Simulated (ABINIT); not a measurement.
Some values are withheld and marked by numbers in brackets.

## AlBiS3 (Pm-3m): zone-centre phonons

Symmetry: Pm-3m, No. 221, cubic system. The conventional cell has a = 4.613 Å, b = 4.613 Å, c = 4.613 Å, α = 90.00°, β = 90.00°, γ = 90.00°. Nearest to Bi lie 12 S at 3.26 Å. Nearest to Al lie 6 S at 2.31 Å. Nearest to S lie 2 Al at 2.31 Å and 4 Bi at 3.26 Å. Farther neighbours and most contacts between anions are not listed.

```xyz
5
Lattice="4.6127 0.0000 0.0000 0.0000 4.6127 0.0000 0.0000 0.0000 4.6127" Properties=species:S:1:pos:R:3 pbc="T T T"
Bi    0.0000    0.0000    0.0000
Al    2.3063    2.3063    2.3063
S     2.3063    2.3063    0.0000
S     2.3063    0.0000    2.3063
S     0.0000    2.3063    2.3063
```

```
method                                                                 : DFT PBEsol, scalar-relativistic, plane waves, PseudoDojo norm-conserving pseudopotentials
program                                                                : ABINIT 10.8.3
settings of one run                                                    : cutoff 36 Ha, 6×6×6 k-mesh, ecutsm 3 Ha, nonlocal form spherical harmonics, fermi-dirac occupations, smearing width 0.01 Ha, q point (0, 0, 0), tolvrs 1.00e-10
notes                                                                  : The structure was built from a prototype and need not be the compound’s stable phase. Spin-orbit coupling is left out, which can matter for the heavy elements here. In a metal the frequencies hang on the k mesh and the smearing, most of all near Kohn anomalies.
space group after relaxation                                           : Pm-3m
volume per atom                                                        : 19.6 Å³
highest optical zone-centre mode (no LO-TO term)                       : [1]
lowest optical zone-centre mode                                        : -136.2 cm⁻¹
imaginary optical modes at the zone centre (no q mesh in this session) : yes
```

Fill in the bracketed values.

[1] highest optical zone-centre mode (no LO-TO term) (AlBiS3): 457.3 cm⁻¹. At the PBEsol level the optical modes of AlBiS3 (Pm-3m) at the zone centre run from 136i to 457 cm⁻¹, so the structure is a saddle point, with 6 modes beyond 10i cm⁻¹ there.

Wall times in the study that this comes from, which may hold more runs than are used here (ABINIT, PBEsol, AlBiS3, 5 atoms), on shared hosts:

| run | k-mesh | cutoff | hardware | runs | wall time |
| --- | --- | --- | --- | --- | --- |
| single point | 4×4×4 | 36 Ha | 4 MPI ranks of Arm Neoverse V1 | 1 | 21 s |
| relax cell and atoms | 4×4×4 | 28.8 Ha | 4 MPI ranks of Arm Neoverse V1 | 1 | 85 s |
| relax cell and atoms | 6×6×6 | 36 Ha | 4 MPI ranks of Arm Neoverse V1 | 1 | 3.1 min |
| single point | 6×6×6 | 36 Ha | 4 MPI ranks of Arm Neoverse V1 | 1 | 41 s |
| zone-centre linear response | 6×6×6 | 36 Ha | 4 MPI ranks of Arm Neoverse V1 | 1 | 5.1 min |
| zone-centre analysis | 6×6×6 | 36 Ha | 1 thread of Arm Neoverse V1 | 2 | 0.49 to 0.5 s each |

Each time is that of one step. Some steps read the files of earlier runs, which need not all be listed here.

[Host names and launcher messages were left out of these logs when they were recorded.]

[Logs are printed without paths, hosts, clocks, repeated set-up lines and the standing remarks that a program may print on its own settings, such as how far it seeks lower states.]

[Hosts, paths, dates, database ids (printed as entryN), source tags and the programs' standing remarks are cut or masked in the printed files.]
